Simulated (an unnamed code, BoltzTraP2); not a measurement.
# Carriers in MgPbO2 (invented, CuAu-ordered zincblende type), part 3 of 3

Aim: where do the bands of MgPbO2 (invented, CuAu-ordered zincblende type) have their extrema, how heavy are electrons and holes, and what Seebeck coefficient follows?

unnamed code; DFT PBE, scalar-relativistic, plane waves, PAW.

So far, gap on the ground-state mesh (eV): step 3 (rough relaxation) 0.827; step 4 (relaxing the structure) 0.826; step 7 (effective masses) 0.826.

### 9. The same bands in BoltzTraP2

BoltzTraP2 reads the same dense bands, as an independent check.

This step: DFT PBE, scalar-relativistic, plane waves, PAW; rigid bands, constant relaxation time (BoltzTraP2 26.3.1).

Run with:

```sh
$ btp2 -vv -n 2 interpolate -m 3 -e -0.2 -E 0.2 boltztrap.boltztrap
$ btp2 -vv -n 2 integrate interpolation.bt2 300:801:250
```

Numbers of over 12 decimals in the logs are rounded to 6 here.

The program printed:

```text
[... loader messages cut ...]
INFO    │ successfully loaded a VASP calculation
INFO    │ Fermi energy: 0.302339
INFO    │ Number of independent second-order linear response tensors: 2
INFO    │ Nvalence (before BANDANA) = 36.0
INFO    │ BANDANA output
INFO    │ 12 0.090214 0.166506 True
INFO    │ 13 0.126190 0.178764 True
INFO    │ 14 0.143678 0.183277 True
INFO    │ 15 0.145151 0.203910 True
INFO    │ 16 0.162206 0.206359 True
INFO    │ 17 0.205730 0.287164 True
INFO    │ 18 0.317515 0.391563 True
INFO    │ 19 0.319536 0.490390 True
INFO    │ 20 0.432512 0.528566 True
INFO    │ 21 0.498667 0.561537 True
INFO    │ Nvalence (after BANDANA chops off low and high lying bands) = 12.0
INFO    │ there are 315 irreducible k points in the input
INFO    │ 945 irreducible k points have been requested
INFO    │ 16 unique rotations
INFO    │ 15120 total k points in the sphere
INFO    │ 1157 irreducible k points have been generated
INFO    │ the interpolation took 0.211 s
INFO    │ about to save the results to <dir>
INFO    │ saving the results took 0.0529 s
INFO    │ successfully loaded a BT2 calculation
INFO    │ Fermi energy: 0.302339
INFO    │ sucessfully loaded interpolation.bt2
INFO    │ rebuilding the bands took 0.229 s
INFO    │ computing the DOS took 0.155 s
INFO    │ smoothing the DOS took 0.000609 s
INFO    │ Temperatures: [300. 550. 800.]
INFO    │ Fermi level from DFT: 0.302339
INFO    │ Refined Fermi level: 0.302408
INFO    │ Intrinsic chemical potential for each T: [0.30240819 0.30240819 0.30240819]
INFO    │ Chemical potentials: [0.11393299 0.11440774 0.11488249 0.11535724 0.11583199 0.11630674
INFO    │  ...
INFO    │ computing the FD moments took 0.273 s
INFO    │ trace output file: interpolation.trace
INFO    │ conductivity/seebeck output file: interpolation.condtens
INFO    │ Hall coefficient output file: interpolation.halltens
INFO    │ JSON output file: interpolation.btj
```

The job ended after 4.1 s (2 threads of Arm Neoverse V2, shared host; peak memory 0.49 GiB).

Resolved: 1.6 or more steps of the interpolation mesh to the thermal or Fermi wavevector, and some 400 points in the thermal shell; interpolated between the rows of .condtens and .halltens to the stated doping; y agrees with x. Transport, by row:

| T (K) | doping (cm^-3, + holes) | mu - E_VBM (eV) | S x (uV/K) | S z (uV/K) | sigma/tau x (1/(Ω m s)) | sigma/tau z (1/(Ω m s)) | kappa_e/tau x (W/(m K s)) | kappa_e/tau z (W/(m K s)) | R_H xyz, B along z (cm³/C) | resolved by the mesh |
| --- | --- | --- | --- | --- | --- | --- | --- | --- | --- | --- |
| 300 | -1.00e21 | 1.091 | -61.8 | -47.9 | 4.00e19 | 4.77e19 | 3.07e14 | 3.19e14 | -0.00418 | no |
| 300 | -3.00e20 | 0.9816 | -83 | -71.7 | 1.31e19 | 1.79e19 | 9.98e13 | 1.25e14 | -0.0155 | no |
| 300 | -1.00e20 | 0.9185 | -149.6 | -150.3 | 5.00e18 | 6.93e18 | 3.10e13 | 3.85e13 | -0.051 | no |
| 300 | -3.00e19 | 0.8703 | -213.7 | -218.3 | 1.60e18 | 2.14e18 | 1.19e13 | 1.61e13 | -0.192 | no |
| 300 | -1.00e19 | 0.8353 | -284.7 | -273 | 5.78e17 | 8.00e17 | 4.30e12 | 6.95e12 | -0.591 | no |
| 300 | -1.00e18 | 0.7719 | -472.3 | -436.7 | 6.00e16 | 9.22e16 | 4.32e11 | 8.28e11 | -5.99 | no |
| 300 | 1.00e18 | 0.08 | 479.3 | 488.7 | 2.84e16 | 3.43e16 | 1.56e11 | 1.85e11 | 6 | yes |
| 300 | 1.00e19 | 0.0171 | 285.3 | 292.6 | 2.79e17 | 3.43e17 | 1.57e12 | 1.89e12 | 0.608 | yes |
| 300 | 3.00e19 | -0.0189 | 199.5 | 203.5 | 8.20e17 | 1.03e18 | 4.69e12 | 5.87e12 | 0.205 | yes |
| 300 | 1.00e20 | -0.0746 | 113.9 | 116.4 | 2.67e18 | 3.42e18 | 1.59e13 | 2.03e13 | 0.0614 | no |
| 300 | 3.00e20 | -0.1637 | 63.3 | 63.3 | 7.16e18 | 9.50e18 | 5.03e13 | 6.45e13 | 0.0213 | no |
| 300 | 1.00e21 | -0.3408 | 30.7 | 28.5 | 1.97e19 | 2.58e19 | 1.46e14 | 1.88e14 | 0.0063 | yes |
| 550 | -1.00e21 | 1.067 | -121.8 | -90.8 | 3.76e19 | 4.13e19 | 5.28e14 | 4.77e14 | -0.00404 | no |
| 550 | -3.00e20 | 0.9574 | -167.3 | -145.5 | 1.26e19 | 1.60e19 | 1.79e14 | 1.82e14 | -0.0151 | no |
| 550 | -1.00e20 | 0.8822 | -234.2 | -219 | 4.53e18 | 5.93e18 | 6.13e13 | 6.43e13 | -0.0493 | no |
| 550 | -3.00e19 | 0.8151 | -322.9 | -309 | 1.42e18 | 1.88e18 | 1.92e13 | 2.11e13 | -0.173 | yes |
| 550 | -1.00e19 | 0.7598 | -411.7 | -396.5 | 4.80e17 | 6.43e17 | 6.51e12 | 7.44e12 | -0.529 | yes |
| 550 | -1.00e18 | 0.6491 | -607 | -590.6 | 4.85e16 | 6.53e16 | 6.60e11 | 7.73e11 | -5.34 | yes |
| 550 | 1.00e18 | 0.1924 | 559.9 | 564.4 | 2.62e16 | 3.32e16 | 2.63e11 | 3.32e11 | 6.2 | yes |
| 550 | 1.00e19 | 0.0808 | 363.2 | 367.4 | 2.61e17 | 3.32e17 | 2.58e12 | 3.27e12 | 0.621 | yes |
| 550 | 3.00e19 | 0.0233 | 271.5 | 275.1 | 7.75e17 | 9.90e17 | 7.79e12 | 9.91e12 | 0.208 | yes |
| 550 | 1.00e20 | -0.052 | 177.1 | 179.7 | 2.51e18 | 3.24e18 | 2.66e13 | 3.41e13 | 0.0627 | no |
| 550 | 3.00e20 | -0.1514 | 106.5 | 107.3 | 7.02e18 | 9.20e18 | 8.13e13 | 1.05e14 | 0.0211 | yes |
| 550 | 1.00e21 | -0.3295 | 55.9 | 52 | 1.93e19 | 2.51e19 | 2.56e14 | 3.23e14 | 0.00627 | yes |
| 800 | -1.00e21 | 1.036 | -166.3 | -126.5 | 3.60e19 | 3.63e19 | 6.67e14 | 5.53e14 | -0.0039 | yes |
| 800 | -3.00e20 | 0.9162 | -233.2 | -198.2 | 1.18e19 | 1.35e19 | 2.33e14 | 2.02e14 | -0.0145 | no |
| 800 | -1.00e20 | 0.8256 | -310.7 | -278.8 | 4.11e18 | 4.90e18 | 8.22e13 | 7.28e13 | -0.0462 | yes |
| 800 | -3.00e19 | 0.7365 | -406.5 | -375.7 | 1.26e18 | 1.52e18 | 2.54e13 | 2.29e13 | -0.159 | yes |
| 800 | -1.00e19 | 0.659 | -498 | -467.3 | 4.23e17 | 5.15e17 | 8.86e12 | 8.16e12 | -0.48 | yes |
| 800 | -1.00e18 | 0.5042 | -633.2 | -600.9 | 4.72e16 | 5.77e16 | 4.07e12 | 4.74e12 | -4.06 | yes |
| 800 | 1.00e18 | 0.3171 | 446.3 | 458.2 | 2.92e16 | 3.74e16 | 5.49e12 | 6.51e12 | 3.98 | yes |
| 800 | 1.00e19 | 0.1612 | 412.6 | 414.5 | 2.44e17 | 3.14e17 | 4.17e12 | 5.15e12 | 0.628 | yes |
| 800 | 3.00e19 | 0.0813 | 321.6 | 323.2 | 7.24e17 | 9.34e17 | 1.09e13 | 1.36e13 | 0.211 | yes |
| 800 | 1.00e20 | -0.016 | 224.3 | 225 | 2.36e18 | 3.05e18 | 3.63e13 | 4.51e13 | 0.0635 | yes |
| 800 | 3.00e20 | -0.1289 | 146 | 144.8 | 6.64e18 | 8.66e18 | 1.10e14 | 1.36e14 | 0.0212 | yes |
| 800 | 1.00e21 | -0.3072 | 87.4 | 80.8 | 1.83e19 | 2.36e19 | 3.54e14 | 4.22e14 | 0.00636 | yes |

Where its mesh resolves the carriers it lies within 2 µV/K of the own sums, in the mean over directions.

### 10. A request that does not fit

In this try the input is made faulty on purpose, to show what that does.

An input tried on the way.

This step: DFT PBE, scalar-relativistic, plane waves, PAW (unnamed code).

Input file input.yaml:

```yaml
crystal:
  lattice:
    - [3.5673022633, 0.0, 0.0]
    - [0.0, 3.5673022633, 0.0]
    - [0.0, 0.0, 5.2748383535]
  atoms:
    - { symbol: Mg, position: [0.0, 0.0, 0.0] }
    - { symbol: Pb, position: [0.5, 0.5, 0.5] }
    - { symbol: O, position: [0.0, 0.5, 0.1903617488] }
    - { symbol: O, position: [0.5, 0.0, 0.8096382512] }
kpoints:
  mp_grid: { grid: [8, 8, 6] }
hamiltonian:
  xc: pbe
scf:
  occupations: { method: fixed }
output:
  forces: true
  stress: true
  eigenvalues: true
phonons:
  method: dfpt
  qpoints: [[0, 0, 0]]
  electron_phonon_deformation_potentials: { window_half_width: 1.0 }
```

Run with:

```sh
$ dft run input.yaml --threads 2 --pin off --max-ram 5120MiB --backend cpu --events-out ev --progress --plain --runs-dir out
```

The program printed:

```text
Error: phonons.electron_phonon_deformation_potentials: without scf.occupations: <smearing|tetrahedron|explicit> — under fixed occupations the pass over k and k+q converges the filled bands alone, so the bands above them are not fit to be written, and the export is of the bands about the Fermi level of a smeared state; use a smeared scf.occupations method
```

The job ended after 0.02 s (2 threads; peak memory 0.031 GiB).

The input was rejected at the start.

The program's message: “Error: phonons.electron_phonon_deformation_potentials: without scf.occupations: <smearing|tetrahedron|explicit> — under fixed occupations the pass over k and k+q converges the filled bands alone, so t …”

The fault put into the input: the export needs empty bands converged at k and k + q, which fixed occupations do not give.

### 11. Another input tried

In this try the input is made faulty on purpose, to show what that does.

Edit input.yaml of step 10 so:

```diff
@@ -21,4 +21,3 @@
 phonons:
-  method: dfpt
-  qpoints: [[0, 0, 0]]
-  electron_phonon_deformation_potentials: { window_half_width: 1.0 }
+  electrical_resistivity: { temperatures: [300] }
+  qmesh: [2, 2, 2]
```

The program printed:

```text
Error: phonons.electrical_resistivity with scf.occupations: <method: fixed | width below 1e-15 eV> — under fixed occupations no state is partly filled, and the resistivity is of the states about the Fermi level of a metal; use a smeared scf.occupations method, or remove phonons.electrical_resistivity
```

Wall time 0.02 s (2 threads); peak memory 0.031 GiB.

The program refused the input before any cycle.

The program's message: “Error: phonons.electrical_resistivity with scf.occupations: <method: fixed | width below 1e-15 eV> — under fixed occupations no state is partly filled, and the resistivity is of the states about the F …”

The fault put into the input: a metal's resistivity asked of a crystal with a gap.

### 12. What came out

- gap: 0.826 eV, indirect
- valence-band maximum: A
- conduction-band minimum: Z
- electron masses (mₑ): 0.206, 0.33, 0.33
- hole masses (mₑ): 0.786, 1, 1
- Seebeck coefficient at 300 K, n-type 1e19 cm⁻³ (x, y, z): -287, -287, -275 µV/K
- Seebeck coefficient at 300 K, p-type 1e19 cm⁻³ (x, y, z): 287, 287, 289 µV/K

**Reading.** MgPbO2 (invented, CuAu-ordered zincblende type) has an indirect gap of 0.83 eV at this level, from A to Z, with conductivity masses of 0.28 mₑ (from the curvature) for electrons and 0.92 mₑ for holes. The thermal electron mass at 300 K is 0.41 mₑ, far from the curvature value, so the band is not a simple parabola over kT or further valleys take part. The conduction valley is anisotropic: its heaviest mass is 1.6 times its lightest. A second conduction valley lies only 0.055 eV higher, within a few kT at 300 K, so it holds a share of the electrons that grows with its mass, and the mass of the lowest valley alone does not describe them. At 1e20 cm⁻³ and 300 K the power factor over τ is larger for electrons, by a factor of 2.9; equal relaxation times are assumed, which favours heavy bands. At low doping and high temperature, carriers excited across this gap cut the Seebeck coefficient and raise the Lorenz number. BoltzTraP2 and the finer own interpolation differ by 1 µV/K in the median over 4 shared points, 2 at most. Between 1e17 and 1e18 cm⁻³ the Seebeck coefficient of holes falls by 198 µV/K, the (k/e) ln 10 = 198 µV/K a decade of a non-degenerate gas. The Lorenz number goes from 1.83 there (1.86 for one parabolic band at constant τ) to 2.38 at 1e21 cm⁻³, near the degenerate limit of 2.44, in 1e-8 V²/K². At 300 K and 1e18 cm⁻³ the electrons give a Lorenz number of 2.62e-8 V²/K², against 1.86e-8 for one parabolic band: non-parabolic or further bands raise it, and so does an edge that the interpolation resolves poorly, so the value is rough. The order of the valleys is fragile: by their volume potentials in PBE the M valley drops below the Z valley at a volume change of about -2.8 %, while the starting entry lies at -16.8 %, beyond that point. Semilocal functionals usually give gaps that are too small, and light masses that are too light along with them. Spin–orbit coupling is left out, which can shift and split bands of the heavier elements. The structure was built on a prototype and is not known to exist; its stability against other structures was not tested.

[Launcher and loader lines and one remark on files are left out of these logs.]

[Logs are printed without paths, hosts, clocks, repeated set-up lines and the standing remarks that a program may print on its own settings, such as how far it seeks lower states.]

[Hosts, paths, dates, database ids (printed as entryN), source tags and the programs' standing remarks are cut or masked in the printed files.]
